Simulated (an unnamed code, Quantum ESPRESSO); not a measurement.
# Work function of Rh(100), 5 layers, one monolayer of Li on top sites, part 2 of 6

How much energy does it take to lift an electron out of Rh(100), 5 layers, one monolayer of Li on top sites, and how far do the settings matter?

Quantum ESPRESSO 7.5; plane-wave DFT, PBE, GBRV ultrasoft pseudopotentials; geometry and cross-check by the unnamed code with PAW datasets.

So far. Step 2 (Relaxation with the unnamed code): The relaxation lowers the energy by 18 meV an atom. Held were the atoms numbered 1, 2 and 3; the forces quoted are those on the free ones.

**3. Self-consistent run**

A dipole correction (tefield, dipfield, eamp = 0) lets each face keep its own vacuum level; its ramp sits in the vacuum at emaxpos, and symmetry is switched off.

Level of this step: plane-wave DFT, PBE, GBRV ultrasoft pseudopotentials (Quantum ESPRESSO 7.5).

The input, scf.in:

```
&control
  prefix = 'scf'
  outdir = './out'
  pseudo_dir = './pseudo'
  calculation = 'scf'
  tprnfor = .true.
  tefield = .true.
  dipfield = .true.
/
&system
  ibrav = 0
  nat = 6
  ntyp = 2
  ecutwfc = 40
  ecutrho = 200
  occupations = 'smearing'
  smearing = 'mv'
  degauss = 0.02
  edir = 3
  emaxpos = 0.97
  eopreg = 0.04
  eamp = 0.0
/
&electrons
  conv_thr = 1e-07
  mixing_beta = 0.4
  electron_maxstep = 120
  mixing_mode = 'local-TF'
/
ATOMIC_SPECIES
  Rh  102.9055  rh_pbe_v1.4.uspp.F.UPF
  Li  6.9400  li_pbe_v1.4.uspp.F.UPF
CELL_PARAMETERS angstrom
  2.68700576850000 0.00000000000000 0.00000000000000
  0.00000000000000 2.68700576850000 0.00000000000000
  0.00000000000000 0.00000000000000 26.60000000000000
ATOMIC_POSITIONS crystal
  Rh  0.000000000000 0.000000000000 0.312030075200
  Rh  0.500000000000 0.500000000000 0.383458646600
  Rh  0.000000000000 0.000000000000 0.454887218000
  Rh  0.500000000000 0.500000000000 0.528869794648
  Rh  -0.000000000000 0.000000000000 0.598297182153
  Li  -0.000000000000 0.000000000000 0.688556018274
K_POINTS automatic
  10 10 1 0 0 0
```

Launch:

```
> OMP_NUM_THREADS=1 mpirun -n 4 pw.x -nk 4 -in scf.in > scf.out
```

Output:

```text
Program PWSCF v.7.5 starts
[citation notice left out]

     Parallel version (MPI & OpenMP), running on       4 processor cores
     Number of MPI processes:                 4
     Threads/MPI process:                     1

     MPI processes distributed on     1 nodes
[...]
Current dimensions of program PWSCF are:
     Max number of different atomic species (ntypx) = 10
     Max number of k-points (npk) =  40000
     Max angular momentum in pseudopotentials (lmaxx) =  4
     Presently no symmetry can be used with electric field

     K-points division:     npool     =       4
     Subspace diagonalization in iterative solution of the eigenvalue problem:
     a serial algorithm will be used

     G-vector sticks info
     --------------------
     sticks:   dense  smooth     PW     G-vecs:    dense   smooth      PW
     Sum         421     333    101                62047    44311    8087

     Using Slab Decomposition

     bravais-lattice index     =            0
     lattice parameter (alat)  =       5.0777  a.u.
     unit-cell volume          =    1296.0311 (a.u.)^3
     number of atoms/cell      =            6
     number of atomic types    =            2
     number of electrons       =        78.00
     number of Kohn-Sham states=           47
     kinetic-energy cutoff     =      40.0000  Ry
     charge density cutoff     =     200.0000  Ry
     scf convergence threshold =      1.0E-07
     mixing beta               =       0.4000
     number of iterations used =            8  local-TF  mixing
     Exchange-correlation=  SLA  PW   PBX  PBC
                           (   1   4   3   4   0   0   0)

     celldm(1)=   5.077705  celldm(2)=   0.000000  celldm(3)=   0.000000
     celldm(4)=   0.000000  celldm(5)=   0.000000  celldm(6)=   0.000000

     crystal axes: (cart. coord. in units of alat)
               a(1) = (   1.000000   0.000000   0.000000 )
               a(2) = (   0.000000   1.000000   0.000000 )
               a(3) = (   0.000000   0.000000   9.899495 )

     reciprocal axes: (cart. coord. in units 2 pi/alat)
               b(1) = (  1.000000  0.000000  0.000000 )
               b(2) = (  0.000000  1.000000  0.000000 )
               b(3) = (  0.000000  0.000000  0.101015 )

     PseudoPot. # 1 for Rh read from file:
     ./pseudo/rh_pbe_v1.4.uspp.F.UPF
     Pseudo is Ultrasoft + core correction, Zval = 15.0
     Generated by new atomic code, or converted to UPF format
     Using radial grid of  969 points,  7 beta functions with:
                l(1) =   0
                l(2) =   0
                l(3) =   1
                l(4) =   1
                l(5) =   2
                l(6) =   2
                l(7) =   2
     Q(r) pseudized with  8 coefficients,  rinner =    1.200   1.200   1.200
                                                       1.200   1.200

     PseudoPot. # 2 for Li read from file:
     ./pseudo/li_pbe_v1.4.uspp.F.UPF
     Pseudo is Ultrasoft, Zval =  3.0
     Generated by new atomic code, or converted to UPF format
     Using radial grid of  751 points,  5 beta functions with:
                l(1) =   0
                l(2) =   0
                l(3) =   0
                l(4) =   1
                l(5) =   1
     Q(r) pseudized with 10 coefficients,  rinner =    1.150   1.150   1.150

     atomic species   valence    mass     pseudopotential
     Rh               15.00   102.90550     Rh( 1.00)
     Li                3.00     6.94000     Li( 1.00)

     No symmetry found

   Cartesian axes

     site n.     atom                  positions (alat units)
         1        Rh     tau(   1) = (   0.0000000   0.0000000   3.0889401  )
         2        Rh     tau(   2) = (   0.5000000   0.5000000   3.7960469  )
         3        Rh     tau(   3) = (   0.0000000   0.0000000   4.5031537  )
         4        Rh     tau(   4) = (   0.5000000   0.5000000   5.2355439  )
         5        Rh     tau(   5) = (   0.0000000   0.0000000   5.9228399  )
         6        Li     tau(   6) = (   0.0000000   0.0000000   6.8163568  )

     number of k points=    52  Marzari-Vanderbilt smearing, width (Ry)=  0.0200
                       cart. coord. in units 2pi/alat
        k(    1) = (   0.0000000   0.0000000   0.0000000), wk =   0.0200000
        k(    2) = (   0.0000000   0.1000000   0.0000000), wk =   0.0400000
        k(    3) = (   0.0000000   0.2000000   0.0000000), wk =   0.0400000
        k(    4) = (   0.0000000   0.3000000   0.0000000), wk =   0.0400000
        k(    5) = (   0.0000000   0.4000000   0.0000000), wk =   0.0400000
        k(    6) = (   0.0000000  -0.5000000   0.0000000), wk =   0.0200000
        k(    7) = (   0.1000000   0.0000000   0.0000000), wk =   0.0400000
        k(    8) = (   0.1000000   0.1000000   0.0000000), wk =   0.0400000
        k(    9) = (   0.1000000   0.2000000   0.0000000), wk =   0.0400000
        k(   10) = (   0.1000000   0.3000000   0.0000000), wk =   0.0400000
[...]
k(   52) = (  -0.5000000  -0.5000000   0.0000000), wk =   0.0200000

     Dense  grid:    62047 G-vectors     FFT dimensions: (  24,  24, 240)

     Smooth grid:    44311 G-vectors     FFT dimensions: (  24,  24, 216)

     Initial potential from superposition of free atoms

     starting charge      75.0488, renormalised to      78.0000

     negative rho (up, down):  2.894E-01 0.000E+00

     Adding external electric field

     Computed dipole along edir(3) :
        Dipole                4.1059 Ry au,         10.4361 Debye
        Dipole field          0.0398 Ry au,

        Potential amp.       -3.8422 Ry
        Total length         48.2560 bohr

     Starting wfcs are   65 randomized atomic wfcs

     Self-consistent Calculation

     iteration #  1     ecut=    40.00 Ry     beta= 0.40
     Davidson diagonalization with overlap
     ethr =  1.00E-02,  avg # of iterations = 13.0

     negative rho (up, down):  1.658E+00 0.000E+00

     Adding external electric field

     Computed dipole along edir(3) :
        Dipole              -42.6701 Ry au,       -108.4566 Debye
        Dipole field         -0.4137 Ry au,

        Potential amp.       39.9300 Ry
        Total length         48.2560 bohr

     total energy              =    -236.77503870 Ry
     estimated scf accuracy    <    8255.67535570 Ry

[...]
Dipole                0.0966 Ry au,          0.2456 Debye
[...]
total energy              =    -870.34051041 Ry
     estimated scf accuracy    <       0.00105979 Ry

     iteration # 64     ecut=    40.00 Ry     beta= 0.40
[...]
negative rho (up, down):  2.974E-01 0.000E+00

[...]
Dipole                0.0976 Ry au,          0.2482 Debye
[...]
total energy              =    -870.34052648 Ry
     estimated scf accuracy    <       0.00343928 Ry

     iteration # 65     ecut=    40.00 Ry     beta= 0.40
[...]
negative rho (up, down):  2.971E-01 0.000E+00

[...]
Dipole                0.0954 Ry au,          0.2426 Debye
[...]
total energy              =    -870.34058904 Ry
     estimated scf accuracy    <       0.00234213 Ry

     iteration # 66     ecut=    40.00 Ry     beta= 0.40
[...]
negative rho (up, down):  2.966E-01 0.000E+00

[...]
Dipole                0.0964 Ry au,          0.2449 Debye
[...]
total energy              =    -870.34059816 Ry
     estimated scf accuracy    <       0.00010764 Ry

     iteration # 67     ecut=    40.00 Ry     beta= 0.40
[...]
negative rho (up, down):  2.964E-01 0.000E+00

[...]
Dipole                0.0965 Ry au,          0.2452 Debye
[...]
total energy              =    -870.34059625 Ry
     estimated scf accuracy    <       0.00040715 Ry

     iteration # 68     ecut=    40.00 Ry     beta= 0.40
[...]
negative rho (up, down):  2.963E-01 0.000E+00

[...]
Dipole                0.0963 Ry au,          0.2447 Debye
[...]
total energy              =    -870.34060036 Ry
     estimated scf accuracy    <       0.00005991 Ry

     iteration # 69     ecut=    40.00 Ry     beta= 0.40
[...]
negative rho (up, down):  2.963E-01 0.000E+00

[...]
Dipole                0.0963 Ry au,          0.2447 Debye
[...]
total energy              =    -870.34060081 Ry
     estimated scf accuracy    <       0.00000232 Ry

     iteration # 70     ecut=    40.00 Ry     beta= 0.40
[...]
negative rho (up, down):  2.962E-01 0.000E+00

[...]
Dipole                0.0955 Ry au,          0.2427 Debye
[...]
End of self-consistent calculation

          k = 0.0000 0.0000 0.0000 (  5501 PWs)   bands (ev):

   -41.6202 -41.4558 -41.4096 -41.2456 -41.2456 -41.1953 -41.1953 -41.1639
   -41.0497 -41.0497 -40.7087 -40.6624 -40.6624 -40.5978 -40.5755 -40.5755
    -2.1123  -1.0294  -0.6331  -0.3133   0.0215   0.1841   0.2547   1.0477
     1.8210   2.1854   2.5552   2.6064   2.6064   3.2749   3.2749   3.6765
     3.9944   4.2303   4.3898   4.3898   4.5675   4.7849   4.8615   5.4184
     5.4802   5.4802   5.8698   5.9793   6.1380   6.1380   6.3011

          k = 0.0000 0.1000 0.0000 (  5505 PWs)   bands (ev):

   -41.6084 -41.4625 -41.4088 -41.2762 -41.2642 -41.2383 -41.1910 -41.1384
   -41.0872 -41.0498 -40.7079 -40.6943 -40.6603 -40.6124 -40.5934 -40.5730
    -1.8597  -0.8162  -0.4615  -0.1282   0.1633   0.3796   0.4312   1.1881
     1.8911   2.3020   2.4342   2.5789   2.6666   3.1430   3.2352   3.5688
     3.9376   4.1021   4.1816   4.3163   4.4578   4.9352   4.9490   5.0264
     5.1217   5.6094   5.6640   5.7163   5.8749   6.1894   7.1785

          k = 0.0000 0.2000 0.0000 (  5486 PWs)   bands (ev):

   -41.5818 -41.4956 -41.4088 -41.3729 -41.3529 -41.2186 -41.1794 -41.1693
   -41.1377 -41.0511 -40.7869 -40.7032 -40.6968 -40.6552 -40.5869 -40.5667
    -1.1981  -0.4024  -0.1330   0.3411   0.4839   0.5616   1.0924   1.9177
     2.0650   2.2583   2.5149   2.6195   2.8088   2.8486   3.0910   3.4062
     3.6308   3.7183   3.8723   4.0726   4.4566   4.6272   4.6376   4.8537
     5.2223   5.3771   5.5758   5.9976   6.1045   6.4680   8.3299

          k = 0.0000 0.3000 0.0000 (  5506 PWs)   bands (ev):

   -41.5917 -41.5627 -41.4652 -41.4474 -41.3950 -41.2340 -41.1924 -41.1641
   -41.1623 -41.0556 -40.8864 -40.8091 -40.6929 -40.6488 -40.5807 -40.5589
    -0.4864  -0.2575   0.1162   0.4855   0.6739   1.2674   1.6868   2.1681
     2.3168   2.5787   2.7570   2.8291   2.8579   2.9302   2.9870   3.1979
     3.3189   3.5636   3.6282   4.3303   4.4195   4.5476   5.0277   5.1929
     5.2025   5.6817   5.8536   5.9249   6.0016   7.4005   9.3645

          k = 0.0000 0.4000 0.0000 (  5546 PWs)   bands (ev):

   -41.6628 -41.6251 -41.5623 -41.4412 -41.3905 -41.2663 -41.1923 -41.1705
   -41.1483 -41.0634 -40.9576 -40.8881 -40.6914 -40.6438 -40.5769 -40.5527
    -0.3582  -0.3192   0.2716   0.5265   1.0933   1.7670   1.8779   1.9930
     2.2862   2.5965   2.6122   2.6463   2.6766   2.9890   3.1722   3.2702
     3.4124   4.0142   4.1311   4.5277   4.9752   5.3297   5.4457   5.5212
     5.8262   5.8743   5.8909   6.4024   6.8130   8.1827   9.6973

          k = 0.0000-0.5000 0.0000 (  5566 PWs)   bands (ev):

   -41.6961 -41.6466 -41.6064 -41.4319 -41.3889 -41.2760 -41.2046 -41.1627
   -41.1396 -41.0683 -40.9828 -40.9162 -40.6912 -40.6418 -40.5756 -40.5503
    -0.4048  -0.3813   0.3376   0.4737   1.4319   1.7924   1.9532   2.1169
     2.1574   2.3756   2.5078   2.5627   2.6817   3.0351   3.1361   3.2346
     3.7382   3.8870   4.5488   4.6812   5.1912   5.4818   5.5305   5.7360
     5.8649   5.9818   7.0509   7.3008   8.0675   8.2619   8.4604

[...]
the Fermi energy is     5.3571 ev

!    total energy              =    -870.34060084 Ry
     estimated scf accuracy    <       0.00000005 Ry
     smearing contrib. (-TS)   =       0.00083337 Ry
     internal energy E=F+TS    =    -870.34143420 Ry

     The total energy is F=E-TS. E is the sum of the following terms:
     one-electron contribution =   -9708.38168931 Ry
     hartree contribution      =    4878.00873434 Ry
     xc contribution           =    -152.99933955 Ry
     ewald contribution        =    4113.03077193 Ry
     electric field correction =       0.00008838 Ry

     convergence has been achieved in  70 iterations

     negative rho (up, down):  2.962E-01 0.000E+00

     Forces acting on atoms (cartesian axes, Ry/au):

     atom    1 type  1   force =    -0.00000010    0.00000008    0.01350815
     atom    2 type  1   force =     0.00000001    0.00000011   -0.02277672
     atom    3 type  1   force =    -0.00000006    0.00000036    0.00888525
     atom    4 type  1   force =    -0.00000016    0.00000025    0.00157674
     atom    5 type  1   force =    -0.00000065   -0.00000015   -0.00093887
     atom    6 type  2   force =     0.00000095   -0.00000064   -0.00025455

     Total force =     0.027993     Total SCF correction =     0.001856

[...]
=------------------------------------------------------------------------------=
   JOB DONE.
=------------------------------------------------------------------------------=
[key lines of the parts left out:]
Dipole field          0.0009 Ry au,
```

Numbers from this step:

| Property | Result |
| --- | --- |
| free energy | -11841.5871 eV |
| Fermi energy | 5.357 eV |
| dipole along the normal | 0.05053 e·Å |

The run needed 70 iterations to bring the estimated error under 1e-07 Ry; the largest force on any atom, held or free, is 0.59 eV/Å.

**4. Potential by pp.x**

plot_num = 11 writes the bare and Hartree potential. It leaves out exchange and correlation, which fade slowly, so it flattens close to the surface.

The input, pot.in:

```
&inputpp
  prefix = 'scf'
  outdir = './out'
  filplot = 'pot.dat'
  plot_num = 11
/
```

Launch:

```
> OMP_NUM_THREADS=1 mpirun -n 4 pp.x -in pot.in > pot.out
```

Output:

```text
[banner, memory and clock lines left out]
Program POST-PROC v.7.5 starts

          URL

     ./out/scf.save/

     IMPORTANT: XC functional enforced from input :
     Exchange-correlation= PBE
                           (   1   4   3   4   0   0   0)
     Any further DFT definition will be discarded
     Please, verify this is what you really want

     negative rho (up, down):  2.962E-01 0.000E+00

     Adding external electric field

     Computed dipole along edir(3) :
        Dipole                0.0955 Ry au,          0.2427 Debye
        Dipole field          0.0009 Ry au,

        Potential amp.       -0.0893 Ry
        Total length         48.2560 bohr

     Calling punch_plot, plot_num =  11

     Adding external electric field

     Computed dipole along edir(3) :
        Dipole                0.0955 Ry au,          0.2427 Debye
        Dipole field          0.0009 Ry au,

        Potential amp.       -0.0893 Ry
        Total length         48.2560 bohr

     Writing data to file  pot.dat
     Message from routine chdens:
     namelist plot not found or invalid, exiting
```

Hardware: 4 MPI ranks.

Read from the output:

| Item | Value |
| --- | --- |
| work function of the upper face | 3.791 eV |
| slope of the potential above | 0.001424 eV/Å |
| upper vacuum line continued to the top atoms, over the Fermi level | 3.783 eV |
| work function of the lower face | 5.058 eV |
| slope of the potential below | -1.71e-4 eV/Å |
| lower vacuum line continued to the bottom atoms, over the Fermi level | 5.057 eV |

The potential energy, planar mean oscillates, so the rows of the table below give means over windows of 1.94 Å about each position, cut where the curve ends. Its maxima inside the range that stand out by 2 % of the span (Å: eV): 9.2: -3.13, 11.2: -3.42, 13.1: -2.47, 15.0: -3.95, 17.2: 2.32. Its minima: 8.3: -15.7, 10.2: -16.0, 12.1: -15.9, 14.1: -16.0, 16.0: -15.6, 18.4: -3.79.

Electrostatic potential energy of an electron, with the sawtooth; zero at the Fermi level. Table of potential energy, planar mean by z; means over each step:

```
z (Å)  potential energy, planar mean (eV)
 0.97                                5.04
 2.91                                5.06
 4.85                                5.04
 6.79                                2.39
 8.73                               -9.58
10.67                               -9.96
12.61                               -9.52
14.55                               -10.3
16.49                               -6.58
18.43                               -1.51
20.37                                3.06
22.31                                3.77
24.25                                3.79
26.19                                4.01
```

Electrostatic potential energy in the ca plane at fractional y = 0.000, with atoms of Rh and Li within 0.2 Å of it. With pseudopotentials it is smooth inside the atoms' cores, unlike the true potential.

Values in eV, 5 rows by 16 columns, each cell a mean:
```
 -6   2 -25 -41  -2   1 -33 -33  -4 -14  -1   3   4   4   4   4
 -1   0  -6 -13   0   0 -10  -9   1  -3   1   3   4   4   4   4
  0  -1  -1  -2   0  -1  -1  -1   2  -1   2   3   4   4   4   4
 -2   1 -14 -24   0   0 -19 -18  -1  -7   0   3   4   4   4   4
 -8   2 -29 -45  -3   1 -38 -37  -6 -15  -2   3   4   4   4   4
```
Columns run along c (16.0 Å, from fractional 0.34 to 0.94 of the cell; values clipped at the 3rd and 97th percentile), rows up along a (2.7 Å). Atoms in or near the plane, at fractional coordinates: Rh at (0.45, 0.00), Rh at (0.60, 0.00), Li at (0.69, 0.00).

The vacuum is flat to 1.4 meV/Å, so its level is well defined. Inside the slab the curve depends on the local part of the pseudopotentials; only the vacuum level has a meaning of its own.

[end of part 2 of 6]

[Logs are printed without paths, hosts, clocks, repeated set-up lines and the standing remarks that a program may print on its own settings, such as how far it seeks lower states.]

[Hosts, paths, dates, database ids (printed as entryN), source tags and the programs' standing remarks are cut or masked in the printed files.]

[Maps of the electrostatic potential energy from the unnamed code leave out the sawtooth potential of an applied field or a dipole correction, so their vacuum need not be flat; planar profiles and work functions include it.]
